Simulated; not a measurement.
# Simulated STM of 1T-VSe2, 3 layers, AB, part 2 of 2

Aim: Tersoff-Hamann images and vacuum spectra of 1T-VSe2, 3 layers, AB.

Plane-wave DFT, PBE-D3(BJ), built-in PAW (the session's first sound run).

So far. Step 2 (Relaxing the slab): The lattice constant a goes from 3.330 to 3.280 Å.

## Step 3: Images and spectra (continued)

Band density in the ca plane at fractional y = 0.000, with atoms of V and Se within 0.2 Å of it.

Ten steps, logarithmic in the rise over the least value, from '0' (-0.49 × 1e-1 Å⁻³) to '9' (9.03 × 1e-1 Å⁻³), each cell a mean:
```
33333333333333333334446799754443444543444444
33333333333333333444445676554444444455544444
33333333333333334444444455444444444444444444
33333333333333334444444444444444444444445544
33333333333333334444444444444444444444445544
33333333333333334444444444444444444444444544
33333333333333333444445565544444444444444444
33333333333333333344445788654444444454444444
33333333333333333334456899864443444540344444
```
Columns run along c (16.0 Å, from fractional 0.04 to 0.52 of the cell), rows up along a (3.3 Å). Atoms in or near the plane, at fractional coordinates: V at (0.31, 0.00), Se at (0.45, 0.00).

Band density in the ca plane at fractional y = 0.000, with atoms of V and Se within 0.2 Å of it.

Values in units of 1e-1 Å⁻³, 5 rows by 16 columns, each cell a mean:
```
0.0 0.0 0.0 0.0 0.0 0.0 0.0 0.3 2.8 3.3 0.3 0.0 0.3 0.5 0.4 0.2
0.0 0.0 0.0 0.0 0.0 0.0 0.1 0.4 0.5 0.5 0.4 0.1 0.1 0.4 0.4 0.4
0.0 0.0 0.0 0.0 0.0 0.0 0.2 0.5 0.3 0.3 0.5 0.2 0.0 0.2 0.5 0.4
0.0 0.0 0.0 0.0 0.0 0.0 0.1 0.4 0.7 0.8 0.4 0.1 0.2 0.6 0.4 0.3
0.0 0.0 0.0 0.0 0.0 0.0 0.0 0.3 4.1 4.9 0.3 0.0 0.4 0.1 0.4 0.1
```
Columns run along c (16.0 Å, from fractional 0.04 to 0.52 of the cell), rows up along a (3.3 Å). Atoms in or near the plane, at fractional coordinates: V at (0.31, 0.00), Se at (0.45, 0.00).

By hand: a state at energy E under a flat barrier decays with κ = 0.512 √(barrier in eV) Å⁻¹. For the window at +1 V the mean barrier is 4.97 − (+0.50) = 4.47 eV, so κ = 1.08 Å⁻¹ for states at the zone centre; the fit gives 1.16 Å⁻¹. It is larger, as for states with momentum along the surface, which decay faster.

Over the biases and setpoints the corrugation runs from 0.014 to 0.39 Å.

## Step 4: The same run with other settings

A run with a changed input: it repeats the earlier run that gave the images with kpoints.mp_grid.grid from [24, 24, 1] to [5, 5, 1]; its output block differs too.

Contents of input.yaml:

```yaml
crystal:
  lattice:
    - [3.2801317565, 0.0, 0.0]
    - [-1.6400658782, 2.8406774289, 0.0]
    - [0.0, 0.0, 33.0424601067]
  atoms:
    - { symbol: Se, position: [0.6666666667, 0.3333333333, 0.2572447685], spin: -0.02 }
    - { symbol: V, position: [0.0, 0.0, 0.3055270229], spin: 0.42 }
    - { symbol: Se, position: [0.3333333333, 0.6666666667, 0.3533827159], spin: -0.02 }
    - { symbol: Se, position: [0.0, 0.0, 0.4451501802], spin: 0.02 }
    - { symbol: V, position: [0.3333333333, 0.6666666667, 0.4931137159], spin: -0.36 }
    - { symbol: Se, position: [0.6666666667, 0.3333333333, 0.5410953366], spin: 0.02 }
    - { symbol: Se, position: [0.6666666667, 0.3333333333, 0.6466137744], spin: -0.02 }
    - { symbol: V, position: [0.0, 0.0, 0.6944724866], spin: 0.43 }
    - { symbol: Se, position: [0.3333333333, 0.6666666667, 0.7427552315], spin: -0.03 }
magnetization:
  spin_polarized: true
kpoints:
  mp_grid: { grid: [5, 5, 1] }
hamiltonian:
  xc: pbe
  dispersion: d3bj
scf:
  occupations: { method: fermi_dirac, width: 0.05 }
  convergence: { dr2_threshold: 1.0e-09 }
  n_extra_bands: 16
efield:
  axis: 3
  dipole_correction: true
  ramp_position: 0.97
  ramp_width: 0.06
output:
  band_densities: [{ e_range: [-1.5, 0] }, { e_range: [0, 1.5] }]
  write_potential: true
  write_density: true
  volumetric_format: npy
```

Started as:

```console
$ dft run input.yaml --threads 4 --pin off --max-ram 12288MiB --backend cpu --events-out ev --progress --plain --runs-dir out
```

Elapsed: 44 s, on 4 threads of Arm Neoverse V2, shared host; peak memory 1 GiB; 2.9 min of CPU time.

```csv
quantity,this run,earlier run,difference
"work function, upper face (eV)",4.881,4.969,-0.089
dipole along the normal (e·Å),3.56e-5,5.84e-4,-5.5e-4
total moment (μB),-1.04e-6,0.4931,-0.49
decay constant at -1.5 V (Å⁻¹),1.243,1.262,-0.020
"corrugation at -1.5 V, setpoint from 3 Å (Å)",0.3045,0.3285,-0.024
"corrugation at -1.5 V, setpoint from 3 Å, polarised tip (Å)",0.3045,0.3259,-0.021
decay constant at +1.5 V (Å⁻¹),1.144,1.122,0.022
"corrugation at +1.5 V, setpoint from 3 Å (Å)",0.1416,0.1336,0.0080
```

What moves beyond 0.01 in its unit (for the dipole 0.5 % and 5e-5 e·Å, for corrugations under 0.1 Å a tenth of their size): total moment (-0.493 μB), dipole along the normal (-0.000548 e·Å), work function, upper face (-0.0885 eV), corrugation at -1.5 V, setpoint from 3 Å (-0.0241 Å) and decay constant at +1.5 V (+0.0222 Å⁻¹), among others.

The change shows in the results, which are not taken further.

## Step 5: Varying the input

An input spoilt on purpose, to show how the run answers: it repeats the earlier run that gave the images with efield.axis from 3 to 2, and scf.max_iter set to 50; its output block differs too.

Edit input.yaml of step 4 so:

```diff
@@ -18,3 +18,3 @@
 kpoints:
-  mp_grid: { grid: [5, 5, 1] }
+  mp_grid: { grid: [24, 24, 1] }
 hamiltonian:
@@ -26,4 +26,5 @@
   n_extra_bands: 16
+  max_iter: 50
 efield:
-  axis: 3
+  axis: 2
   dipole_correction: true
```

The job ended after 3.5 s (4 threads; peak memory 2.8 GiB).

The program refused the input before any cycle.

The program's message: “Error: efield: ion 1 (V) at fractional coordinate 0.0000 along the field axis lies inside the sawtooth ramp with 2 of the planes that the density is read on at each end, [0.8867, 0.1133] — the ramp mu …”

The fault put into the input: the field along an axis without vacuum.

## Step 6: What came out

| Quantity | Value |
| --- | --- |
| work function | 4.97 eV |
| filled states, sample bias -1 V, setpoint the mean density at 3 Å | corrugation 0.34 Å, highest over Se |
| filled states, sample bias -1 V, setpoint the mean density at 5 Å | corrugation 0.054 Å, highest over Se |
| filled states, sample bias -1.5 V, setpoint the mean density at 3 Å | corrugation 0.33 Å, highest over Se |
| filled states, sample bias -1.5 V, setpoint the mean density at 5 Å | corrugation 0.051 Å, highest over Se |
| filled states, sample bias -2.5 V, setpoint the mean density at 3 Å | corrugation 0.39 Å, highest over Se |
| filled states, sample bias -2.5 V, setpoint the mean density at 5 Å | corrugation 0.065 Å, highest over Se |
| empty states, sample bias +1 V, setpoint the mean density at 3 Å | corrugation 0.21 Å, highest over Se |
| empty states, sample bias +1 V, setpoint the mean density at 5 Å | corrugation 0.030 Å, highest over Se |
| empty states, sample bias +1.5 V, setpoint the mean density at 3 Å | corrugation 0.13 Å, highest over Se |
| empty states, sample bias +1.5 V, setpoint the mean density at 5 Å | corrugation 0.014 Å, highest over Se |
| empty states, sample bias +2.5 V, setpoint the mean density at 3 Å | corrugation 0.10 Å, highest 1.9 Å off the nearest upper atom (Se) |
| empty states, sample bias +2.5 V, setpoint the mean density at 5 Å | corrugation 0.016 Å, highest 1.9 Å off the nearest upper atom (Se) |

What this shows: The bright spots lie over Se in the filled states and over Se or, by bias and height, over a site between the upper atoms in the empty states, with corrugations from 0.014 to 0.39 Å. Between 3 and 5 Å the density falls as exp(−2κz) with κ from 1.05 to 1.32 Å⁻¹, so the current drops by a factor of 8.1 to 14 per ångström. A spin-polarised tip changes the corrugation; over all biases run the largest change is from 0.21 to 0.18 Å. The Tersoff-Hamann model takes an s-wave tip and leaves out forces between tip and sample. The magnetic order is the one reached from the typed start; other orders were not compared. Spin-orbit coupling is left out.

[Logs are printed without paths, hosts, clocks, repeated set-up lines and the standing remarks that a program may print on its own settings, such as how far it seeks lower states.]

[Hosts, paths, dates, database ids (printed as entryN), source tags and the programs' standing remarks are cut or masked in the printed files.]
